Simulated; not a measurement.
# 3-layer 1T-PtSe2 (AA) in a perpendicular field, part 2 of 3

What dipole does a perpendicular field induce in the 3-layer 1T-PtSe2 (AA)? A positive field points along +c.

Plane-wave DFT, PBE-D3(BJ), built-in PAW.

So far. Step 2 (Relaxation): The lattice constant a goes from 3.750 to 3.748 Å.

## 3. Atoms held, field 0, start network

A sawtooth potential applies the field, turning back in the middle of the vacuum. With the dipole correction the typed value is the field outside the slab. The induced dipole is small, so the SCF threshold is tight.

The cell differs from the one that the last finished run ended in (c 57.003 → 30.411 Å).

The input, input.yaml:

```yaml
crystal:
  lattice:
    - [3.7477105407, 0.0, 0.0]
    - [-1.8738552703, 3.2456125343, 0.0]
    - [0.0, 0.0, 30.4113209154]
  atoms:
    - { symbol: Se, position: [0.6666666667, 0.3333333333, 0.2959424231] }
    - { symbol: Pt, position: [0.0, 0.0, 0.3391883979] }
    - { symbol: Se, position: [0.3333333333, 0.6666666667, 0.3813233076] }
    - { symbol: Se, position: [0.6666666667, 0.3333333333, 0.4575019826] }
    - { symbol: Pt, position: [0.0, 0.0, 0.5] }
    - { symbol: Se, position: [0.3333333333, 0.6666666667, 0.5424980174] }
    - { symbol: Se, position: [0.6666666667, 0.3333333333, 0.6186766924] }
    - { symbol: Pt, position: [0.0, 0.0, 0.6608116021] }
    - { symbol: Se, position: [0.3333333333, 0.6666666667, 0.7040575769] }
kpoints:
  mp_grid: { grid: [12, 12, 1] }
  band_path:
    path: [[0, 0, 0], [0.5, 0, 0], [0.33333333, 0.33333333, 0], [0, 0, 0]]
    npoints: 16
hamiltonian:
  xc: pbe
  dispersion: d3bj
scf:
  occupations: { method: fermi_dirac, width: 0.02585 }
  convergence: { dr2_threshold: 1.0e-10 }
efield:
  axis: 3
  dipole_correction: true
  ramp_position: 0.97
  ramp_width: 0.06
  amplitude: 0
output:
  dos: { projected: true, e_range: [-6, 5] }
  write_potential: true
  write_density: true
  volumetric_format: npy
  elf: true
```

Started as:

```bash
$ dft run input.yaml --threads 4 --pin off --max-ram 8192MiB --backend cpu --events-out ev --progress --plain --runs-dir out
```

Numbers of over 12 decimals in the logs are rounded to 6 here.

Log:

```text
[...]
Crystal: 9 atoms, lattice volume = 369.912 Å³
Basis set: ecut = 420 eV, 7289 PW (Γ)
Bands: 90, of which v1, the nominal top of the filled ones, is band 75 counted from 1 (74 counted from 0)
Symmetry: 6 space group operations
k-points: 19 of 144 (time reversal used)
[...]
SCF iter   1: F=—  HF=-70390.649105 eV  |F-HF|=—  |Δ(HF+E_count)|=         —  Δρ=2.91e-3  dr2=5.94e-2  ethr=1.77e-3  p=0.000 e·Å  D=2.02e-13 V/Å  ΔV_dip=-0.00 eV  dr2_dipole=3.28e-8  V_vac-E_F(+/−)=4.67/4.67 eV  ⟨swp⟩=7.9  Hψ=6925  notcnv=0  defer=25
efield: sawtooth ramp at fractional position 0.9700 (set: `efield.ramp_position`, or a place that a band, a saddle search or an elastic batch's reference lends), width 0.0600; the density the first Hamiltonian is built on has a dipole p = 0.000 e·Å; the dipole correction subtracts the counter field D = 2.02e-13 V/Å, which shifts the + side's vacuum level by -0.00 eV against the − side's; the planar-averaged density in the ramp window peaks in size at 5.9e-6 e/Å³
[...]
SCF iter   2: F=—  HF=-70390.660588 eV  |F-HF|=—  |Δ(HF+E_count)|=   1.15e-2  Δρ=3.47e-3  dr2=1.66e-1  ethr=3.96e-5  p=-0.000 e·Å  D=-3.31e-5 V/Å  ΔV_dip=0.00 eV  dr2_dipole=2.15e-7  V_vac-E_F(+/−)=4.59/4.59 eV  ⟨swp⟩=3.2  Hψ=3508  notcnv=0  defer=166
[...]
SCF iter  10: F=-70390.642345 eV  HF=-70390.642345 eV  |F-HF|=1.60e-10  |Δ(HF+E_count)|=  4.07e-10  Δρ=8.09e-8  dr2=9.17e-11  ethr=1.00e-12  p=0.000 e·Å  D=6.04e-9 V/Å  ΔV_dip=-0.00 eV  dr2_dipole=1.90e-15  V_vac-E_F(+/−)=4.65/4.65 eV  ⟨swp⟩=11.7  Hψ=6865  notcnv=0
SCF 1 converged in 10 iterations: F = -70390.642345 eV  dr2 = 9.17e-11
[...]
NSCF: frozen V_eff on 49 k-points
efield: sawtooth ramp at fractional position 0.9700 (kept from the solve that this one continues, or follows in the run), width 0.0600; the density the first Hamiltonian is built on has a dipole p = 0.000 e·Å; the dipole correction subtracts the counter field D = 6.04e-9 V/Å, which shifts the + side's vacuum level by -0.00 eV against the − side's; the planar-averaged density in the ramp window peaks in size at 2.8e-6 e/Å³
WARN: The output density's exchange-correlation potential varies sharply where the density is thin. Do not read a vacuum level from v_tot or v_xc, or from such a field of the output density. On a cell that repeats whose density bears no net charge and no dipole along the vacuum's axis use v_es (v_loc + v_h of the components); under efield.dipole_correction with no amplitude use v_es + v_field, which holds any externa [...]
SCF converged after 10 iterations
Free energy (F): -70390.642345 eV
[...]
Internal energy: -70390.637744 eV  (E = F + TS)
E sigma→0 (E₀):  -70390.640044 eV
Entropy (-TS):   -0.004601 eV (-0.511 meV/atom)
Fermi energy:    4.215002 eV
Dipole field:    D = -0.000000 V/Å  (p = -0.000000 e·Å, saw-weighted, corrected)
Work function:   Φ+ = 4.6467 eV   Φ− = 4.6467 eV
Levels:          The Fermi level and band energies are counted from a zero that moves with the ramp; work functions are not
[...]
--- Band table (eV; the first three rows and the last of 19) ---
  k-point 0: bands = [... 71 lower, 3.1142, 3.1142, 3.1530, 4.2305, 5.4896, 5.4896, 5.9662, 5.9662, ... 11 higher]
  k-point 1: bands = [... 71 lower, 2.9818, 3.1290, 3.7021, 4.2045, 5.2496, 5.3542, 5.5055, 5.8361, ... 11 higher]
  k-point 2: bands = [... 71 lower, 2.8614, 3.0917, 3.4023, 3.9554, 4.9036, 4.9441, 5.1209, 5.4867, ... 11 higher]
  k-point 18: bands = [... 71 lower, 2.0245, 2.0245, 2.3443, 2.3443, 4.3064, 4.3064, 5.0951, 5.0951, ... 11 higher]
```

Run time: 87 s. Hardware: 4 threads of Arm Neoverse N1, shared host; peak memory 1.6 GiB; 5.7 min of CPU time.

This step gave:

```yaml
energy_at_zero_smearing: -70390.6400 eV
work_function_upper_face: 4.647 eV
dipole_along_the_normal: -7.58e-8 e·Å
```

Running mean over a fixed 2.7 Å (it still follows the layers) of the planar mean; the ramp of the sawtooth is left out. Electron's electrostatic potential energy less the Fermi level against z:

```tsv
z (Å)	electron's electrostatic potential energy less the Fermi level (eV)
3.5	4.65
4.0	4.65
4.5	4.65
5.0	4.64
5.5	4.64
6.0	4.60
6.5	4.46
7.0	3.85
7.5	2.51
8.0	0.871
8.5	-1.43
9.0	-4.50
9.5	-7.27
10.0	-8.42
10.5	-8.52
11.0	-7.84
11.5	-5.60
12.0	-3.20
12.5	-2.02
13.0	-2.01
13.5	-3.13
14.0	-5.53
14.5	-7.88
15.0	-8.63
15.5	-8.59
16.0	-7.55
16.5	-5.04
17.0	-2.84
17.5	-1.94
18.0	-2.13
18.5	-3.55
19.0	-6.08
19.5	-8.06
20.0	-8.55
20.5	-8.33
21.0	-6.88
21.5	-3.93
22.0	-0.950
22.5	1.19
23.0	2.78
23.5	4.03
24.0	4.50
24.5	4.61
25.0	4.64
25.5	4.64
26.0	4.65
26.5	4.65
27.0	4.65
```

The density of states has structure finer than the step of the table below, so its rows give means over 0.25 eV, whole bins alone (the curve runs from -6 to 1.99 eV). Peaks (eV: height): -5.970: 19.2, -5.830: 18.9, -4.590: 24.3, -4.460: 22.8, -3.440: 21.2, -3.330: 32.8, -2.170: 15.8.

Table of density of states by energy, zero at the Fermi level; means over each step:

energy (eV), density of states (states/eV a cell) and a bar:
```
    -5.75       12.3 #######################
    -5.50        9.8 ##################
    -5.25        4.3 #######
    -5.00        6.6 ############
    -4.75        8.4 ################
    -4.50       15.7 ##############################
    -4.25       10.7 ####################
    -4.00        5.5 ##########
    -3.75        2.5 ####
    -3.50       13.1 #########################
    -3.25       14.8 ############################
    -3.00        6.8 ############
    -2.75        6.8 ############
    -2.50        8.0 ###############
    -2.25        9.3 #################
    -2.00        7.8 ##############
    -1.75        7.2 #############
    -1.50        7.6 ##############
    -1.25        5.9 ###########
    -1.00        2.5 ####
    -0.75        1.8 ##
    -0.50        1.4 ##
    -0.25        0.6 
     0.00        1.6 ##
     0.25        4.8 ########
     0.50        4.0 #######
     0.75        8.4 ###############
     1.00        7.0 #############
     1.25        4.8 ########
     1.50        8.4 ################
     1.75        7.0 #############
```

Projected DOS per atom over height of the atomic layer and energy from the Fermi level. Layers: Se Pt Se Se Pt Se Se Pt Se from below.

Ten even steps from '_' (0.04 states/eV) to '@' (4.08 states/eV), each cell a mean:
```
____..::..::..____
....::::..::::....
::..::______::..::
::::::......::::::
________..________
__________________
__________________
__________________
..____..__..____..
--..::..__..::..--
::....::..::....::
::::::::::::::::::
..::....::....::..
..::....::....::..
..@@....##....@@..
__::____**____::__
__--____::____--__
..**....##....**..
::==....==....==::
..::____..____::..
..--....--....--..
::**::::++::::**::
```
Columns: height of the atomic layer (Å) from 9 to 21.4 (not evenly spaced); rows upwards: energy from the Fermi level (eV) from -5.96 to 1.96.

Electronic bands along the path, in eV, zero at the Fermi level:

```tsv
point	band 72	band 73	band 74	band 75	band 76	band 77	band 78	band 79
Γ	-1.10	-1.10	-1.06	0.02	1.27	1.27	1.75	1.75
halfway	-1.49	-1.37	-1.34	-0.71	0.01	0.73	0.79	1.39
M	-2.97	-2.77	-2.34	-1.59	0.70	0.87	1.29	1.48
halfway	-2.36	-2.17	-1.81	-1.65	0.34	0.69	0.85	1.09
K	-2.19	-2.19	-1.87	-1.87	0.09	0.09	0.88	0.88
halfway	-1.62	-1.57	-1.23	-0.73	0.22	0.57	0.66	0.84
Γ	-1.10	-1.10	-1.06	0.02	1.27	1.27	1.75	1.75
```

Valence density in the ca plane at fractional y = 0.000, with atoms of Pt within 0.2 Å of it. It is the smooth field of the valence electrons, not physical close to the nuclei.

Ten steps, logarithmic in the rise over the least value, from '0' (0 e/Å³) to '9' (11 e/Å³), each cell a mean:
```
00000000000000000001237998631000012589985210
00000000000000000001135776421100012467753210
00000000000000000011223444322111112334433211
00000000000000000012222222222211122222222221
00000000000000000012332222232211223222222322
00000000000000000012222222222211222222222222
00000000000000000011223333322111122233332221
00000000000000000001224565321100112346643211
00000000000000000001136898531100012478874210
00000000000000000001247999731000013689985210
```
Columns run along c (16.0 Å, from fractional 0.05 to 0.58 of the cell), rows up along a (3.7 Å). Atoms in or near the plane, at fractional coordinates: Pt at (0.34, 0.00), Pt at (0.50, 0.00).

Electrostatic potential energy in the ca plane at fractional y = 0.000, with atoms of Pt within 0.2 Å of it. With pseudopotentials it is smooth inside the atoms' cores, unlike the true potential.

Ten even steps from '0' (-63 eV) to '9' (9 eV), each cell a mean:
```
99999999999999999999983000489999999610016999
99999999999999999999996323799999999852258999
99999999999999999999998878899999999987789999
99999999999999999999999999999999999999999999
99999999999999999999889999988999988899998889
99999999999999999999889999988999988999999899
99999999999999999999999888999999999998899999
99999999999999999999998656899999999875578999
99999999999999999999984101589999999720037999
99999999999999999999982000389999999500016999
```
Columns run along c (16.0 Å, from fractional 0.05 to 0.58 of the cell; values clipped at the 3rd and 97th percentile), rows up along a (3.7 Å). Atoms in or near the plane, at fractional coordinates: Pt at (0.34, 0.00), Pt at (0.50, 0.00).

ELF in the ca plane at fractional y = 0.000, with atoms of Pt within 0.2 Å of it. It is the smooth field of the valence electrons, not physical close to the nuclei.

Values, 6 rows by 16 columns, each cell a mean:
```
0.00 0.00 0.00 0.00 0.00 0.00 0.04 0.24 0.57 0.49 0.17 0.04 0.26 0.59 0.46 0.15
0.00 0.00 0.00 0.00 0.00 0.05 0.25 0.41 0.33 0.34 0.33 0.13 0.39 0.33 0.35 0.31
0.00 0.00 0.00 0.00 0.01 0.15 0.56 0.62 0.29 0.39 0.54 0.27 0.58 0.27 0.42 0.52
0.00 0.00 0.00 0.00 0.01 0.12 0.49 0.59 0.30 0.38 0.50 0.24 0.55 0.28 0.41 0.48
0.00 0.00 0.00 0.00 0.00 0.02 0.15 0.32 0.38 0.35 0.25 0.09 0.31 0.40 0.34 0.23
0.00 0.00 0.00 0.00 0.00 0.00 0.03 0.25 0.63 0.55 0.17 0.03 0.28 0.64 0.52 0.15
```
Columns run along c (16.0 Å, from fractional 0.05 to 0.58 of the cell), rows up along a (3.7 Å). Atoms in or near the plane, at fractional coordinates: Pt at (0.34, 0.00), Pt at (0.50, 0.00).

The work function of the upper face is 4.65 eV.

## 4. Single point, field 0.05 V/Å

Changes to input.yaml since step 3:

```diff
@@ -31,5 +31,4 @@
   ramp_width: 0.06
-  amplitude: 0
+  amplitude: 0.05
 output:
-  dos: { projected: true, e_range: [-6, 5] }
   write_potential: true
@@ -37,2 +36 @@
   volumetric_format: npy
-  elf: true
```

Log:

```text
[...]
Crystal: 9 atoms, lattice volume = 369.912 Å³
Basis set: ecut = 420 eV, 7289 PW (Γ)
Bands: 90, of which v1, the nominal top of the filled ones, is band 75 counted from 1 (74 counted from 0)
Symmetry: 6 space group operations
k-points: 19 of 144 (time reversal used)
[...]
k-point 0: bands = [... 71 lower, 3.1143, 3.1143, 3.1529, 4.2304, 5.4894, 5.4894, 5.9661, 5.9661, ... 11 higher]
  k-point 1: bands = [... 71 lower, 2.9822, 3.1291, 3.7019, 4.2044, 5.2493, 5.3540, 5.5054, 5.8361, ... 11 higher]
  k-point 2: bands = [... 71 lower, 2.8616, 3.0918, 3.4022, 3.9554, 4.9028, 4.9446, 5.1207, 5.4867, ... 11 higher]
  k-point 18: bands = [... 71 lower, 2.0238, 2.0250, 2.3403, 2.3482, 4.3029, 4.3096, 5.0950, 5.0951, ... 11 higher]
[key lines of the parts left out:]
SCF converged after 14 iterations
Free energy (F): -70390.643556 eV
Fermi energy:    4.214880 eV
Dipole field:    D = 0.023713 V/Å  (p = 0.048476 e·Å, saw-weighted, corrected)
```

The job ended after 90 s (4 threads; peak memory 1.4 GiB; 5.9 min of CPU time).

The dipole is 0.0485 e·Å.

## 5. Atoms held, field -0.05 V/Å

Changes to input.yaml since step 4:

```diff
@@ -31,3 +31,3 @@
   ramp_width: 0.06
-  amplitude: 0.05
+  amplitude: -0.05
 output:
```

Log:

```text
[...]
Crystal: 9 atoms, lattice volume = 369.912 Å³
Basis set: ecut = 420 eV, 7289 PW (Γ)
Bands: 90, of which v1, the nominal top of the filled ones, is band 75 counted from 1 (74 counted from 0)
Symmetry: 6 space group operations
k-points: 19 of 144 (time reversal used)
[...]
k-point 0: bands = [... 71 lower, 3.1143, 3.1143, 3.1529, 4.2304, 5.4894, 5.4894, 5.9661, 5.9661, ... 11 higher]
  k-point 1: bands = [... 71 lower, 2.9822, 3.1291, 3.7019, 4.2044, 5.2493, 5.3540, 5.5054, 5.8361, ... 11 higher]
  k-point 2: bands = [... 71 lower, 2.8616, 3.0918, 3.4022, 3.9554, 4.9028, 4.9446, 5.1207, 5.4867, ... 11 higher]
  k-point 18: bands = [... 71 lower, 2.0238, 2.0250, 2.3403, 2.3482, 4.3029, 4.3096, 5.0950, 5.0951, ... 11 higher]
[key lines of the parts left out:]
SCF converged after 14 iterations
Free energy (F): -70390.643556 eV
Fermi energy:    4.214880 eV
Dipole field:    D = -0.023713 V/Å  (p = -0.048476 e·Å, saw-weighted, corrected)
```

Run time: 90 s. Hardware: 4 threads; peak memory 1.4 GiB; 5.9 min of CPU time.

The dipole is -0.0485 e·Å.

## 6. Single point, field 0.1 V/Å

Changes to input.yaml since step 5:

```diff
@@ -29,5 +29,5 @@
   dipole_correction: true
-  ramp_position: 0.97
-  ramp_width: 0.06
-  amplitude: -0.05
+  ramp_position: 0.9638
+  ramp_width: 0.0723
+  amplitude: 0.1
 output:
```

Log:

```text
[...]
Crystal: 9 atoms, lattice volume = 369.912 Å³
Basis set: ecut = 420 eV, 7289 PW (Γ)
Bands: 90, of which v1, the nominal top of the filled ones, is band 75 counted from 1 (74 counted from 0)
Symmetry: 6 space group operations
k-points: 19 of 144 (time reversal used)
[...]
k-point 0: bands = [... 71 lower, 3.1147, 3.1147, 3.1526, 4.2302, 5.4890, 5.4890, 5.9657, 5.9657, ... 11 higher]
  k-point 1: bands = [... 71 lower, 2.9834, 3.1295, 3.7016, 4.2043, 5.2488, 5.3536, 5.5051, 5.8362, ... 11 higher]
  k-point 2: bands = [... 71 lower, 2.8647, 3.0920, 3.4020, 3.9552, 4.9007, 4.9462, 5.1204, 5.4865, ... 11 higher]
  k-point 18: bands = [... 71 lower, 2.0228, 2.0253, 2.3364, 2.3522, 4.2992, 4.3126, 5.0947, 5.0949, ... 11 higher]
[key lines of the parts left out:]
SCF converged after 14 iterations
Free energy (F): -70390.647192 eV
Fermi energy:    4.214587 eV
Dipole field:    D = 0.047424 V/Å  (p = 0.096947 e·Å, saw-weighted, corrected)
```

The job ended after 90 s (4 threads; peak memory 1.4 GiB; 5.9 min of CPU time).

The dipole is 0.0969 e·Å.

## 7. Single point, field -0.1 V/Å

Changes to input.yaml since step 6:

```diff
@@ -31,3 +31,3 @@
   ramp_width: 0.0723
-  amplitude: 0.1
+  amplitude: -0.1
 output:
```

Log:

```text
[...]
Crystal: 9 atoms, lattice volume = 369.912 Å³
Basis set: ecut = 420 eV, 7289 PW (Γ)
Bands: 90, of which v1, the nominal top of the filled ones, is band 75 counted from 1 (74 counted from 0)
Symmetry: 6 space group operations
k-points: 19 of 144 (time reversal used)
[...]
k-point 0: bands = [... 71 lower, 3.1145, 3.1145, 3.1525, 4.2300, 5.4889, 5.4889, 5.9656, 5.9656, ... 11 higher]
  k-point 1: bands = [... 71 lower, 2.9832, 3.1293, 3.7014, 4.2041, 5.2487, 5.3534, 5.5050, 5.8360, ... 11 higher]
  k-point 2: bands = [... 71 lower, 2.8645, 3.0919, 3.4018, 3.9550, 4.9005, 4.9460, 5.1202, 5.4864, ... 11 higher]
  k-point 18: bands = [... 71 lower, 2.0227, 2.0251, 2.3363, 2.3521, 4.2991, 4.3124, 5.0945, 5.0948, ... 11 higher]
[key lines of the parts left out:]
SCF converged after 14 iterations
Free energy (F): -70390.647192 eV
Fermi energy:    4.214427 eV
Dipole field:    D = -0.047423 V/Å  (p = -0.096946 e·Å, saw-weighted, corrected)
```

Elapsed: 90 s, on 4 threads; peak memory 1.4 GiB.

The dipole is -0.0969 e·Å.

## 8. Atoms held, field 0.2 V/Å

Changes to input.yaml since step 7:

```diff
@@ -31,3 +31,3 @@
   ramp_width: 0.0723
-  amplitude: -0.1
+  amplitude: 0.2
 output:
```

Log:

```text
[...]
Crystal: 9 atoms, lattice volume = 369.912 Å³
Basis set: ecut = 420 eV, 7289 PW (Γ)
Bands: 90, of which v1, the nominal top of the filled ones, is band 75 counted from 1 (74 counted from 0)
Symmetry: 6 space group operations
k-points: 19 of 144 (time reversal used)
[...]
k-point 0: bands = [... 71 lower, 3.1160, 3.1160, 3.1512, 4.2291, 5.4871, 5.4871, 5.9640, 5.9640, ... 11 higher]
  k-point 1: bands = [... 71 lower, 2.9877, 3.1306, 3.7000, 4.2033, 5.2464, 5.3518, 5.5037, 5.8362, ... 11 higher]
  k-point 2: bands = [... 71 lower, 2.8750, 3.0927, 3.4007, 3.9542, 4.8930, 4.9509, 5.1186, 5.4857, ... 11 higher]
  k-point 18: bands = [... 71 lower, 2.0201, 2.0248, 2.3286, 2.3601, 4.2909, 4.3175, 5.0934, 5.0939, ... 11 higher]
[key lines of the parts left out:]
SCF converged after 14 iterations
Free energy (F): -70390.661734 eV
Fermi energy:    4.213168 eV
Dipole field:    D = 0.094858 V/Å  (p = 0.193914 e·Å, saw-weighted, corrected)
```

Elapsed: 91 s, on 4 threads; peak memory 1.4 GiB.

The dipole is 0.194 e·Å.

## 9. Single point, field -0.2 V/Å

Changes to input.yaml since step 8:

```diff
@@ -31,3 +31,3 @@
   ramp_width: 0.0723
-  amplitude: 0.2
+  amplitude: -0.2
 output:
```

Log:

```text
[...]
Crystal: 9 atoms, lattice volume = 369.912 Å³
Basis set: ecut = 420 eV, 7289 PW (Γ)
Bands: 90, of which v1, the nominal top of the filled ones, is band 75 counted from 1 (74 counted from 0)
Symmetry: 6 space group operations
k-points: 19 of 144 (time reversal used)
[...]
k-point 0: bands = [... 71 lower, 3.1157, 3.1157, 3.1509, 4.2288, 5.4868, 5.4868, 5.9636, 5.9636, ... 11 higher]
  k-point 1: bands = [... 71 lower, 2.9874, 3.1303, 3.6997, 4.2030, 5.2461, 5.3514, 5.5034, 5.8359, ... 11 higher]
  k-point 2: bands = [... 71 lower, 2.8747, 3.0924, 3.4004, 3.9539, 4.8927, 4.9506, 5.1182, 5.4854, ... 11 higher]
  k-point 18: bands = [... 71 lower, 2.0198, 2.0245, 2.3283, 2.3598, 4.2906, 4.3171, 5.0931, 5.0936, ... 11 higher]
[key lines of the parts left out:]
SCF converged after 14 iterations
Free energy (F): -70390.661734 eV
Fermi energy:    4.212849 eV
Dipole field:    D = -0.094858 V/Å  (p = -0.193914 e·Å, saw-weighted, corrected)
```

It took 90 s on 4 threads; peak memory 1.4 GiB.

The dipole is -0.194 e·Å.

## 10. Single point, field 0.3 V/Å

Changes to input.yaml since step 9:

```diff
@@ -29,5 +29,5 @@
   dipole_correction: true
-  ramp_position: 0.9638
-  ramp_width: 0.0723
-  amplitude: -0.2
+  ramp_position: 0.9615
+  ramp_width: 0.0771
+  amplitude: 0.3
 output:
```

Log:

```text
[...]
Crystal: 9 atoms, lattice volume = 369.912 Å³
Basis set: ecut = 420 eV, 7289 PW (Γ)
Bands: 90, of which v1, the nominal top of the filled ones, is band 75 counted from 1 (74 counted from 0)
Symmetry: 6 space group operations
k-points: 19 of 144 (time reversal used)
[...]
k-point 0: bands = [... 71 lower, 3.1175, 3.1175, 3.1484, 4.2267, 5.4835, 5.4835, 5.9605, 5.9605, ... 11 higher]
  k-point 1: bands = [... 71 lower, 2.9936, 3.1318, 3.6967, 4.2012, 5.2419, 5.3482, 5.5008, 5.8358, ... 11 higher]
  k-point 2: bands = [... 71 lower, 2.8877, 3.0932, 3.3981, 3.9520, 4.8821, 4.9559, 5.1150, 5.4838, ... 11 higher]
  k-point 18: bands = [... 71 lower, 2.0158, 2.0227, 2.3203, 2.3672, 4.2809, 4.3206, 5.0909, 5.0916, ... 11 higher]
[key lines of the parts left out:]
SCF converged after 14 iterations
Free energy (F): -70390.685975 eV
Fermi energy:    4.210246 eV
Dipole field:    D = 0.142318 V/Å  (p = 0.290935 e·Å, saw-weighted, corrected)
```

It took 91 s on 4 threads; peak memory 1.4 GiB.

The dipole is 0.291 e·Å.

[end of part 2 of 3]

[Logs are printed without paths, hosts, clocks, repeated set-up lines and the standing remarks that a program may print on its own settings, such as how far it seeks lower states.]

[Hosts, paths, dates, database ids (printed as entryN), source tags and the programs' standing remarks are cut or masked in the printed files.]

[Maps of the electrostatic potential energy from the program leave out the sawtooth potential of an applied field or a dipole correction, so their vacuum need not be flat; planar profiles and work functions include it.]

[The density of states shown here was stored with 400 of the rows of the run's finer table, so its peaks can read low, often by over a quarter, or be missed, and its means over a window can be off by a tenth or more.]
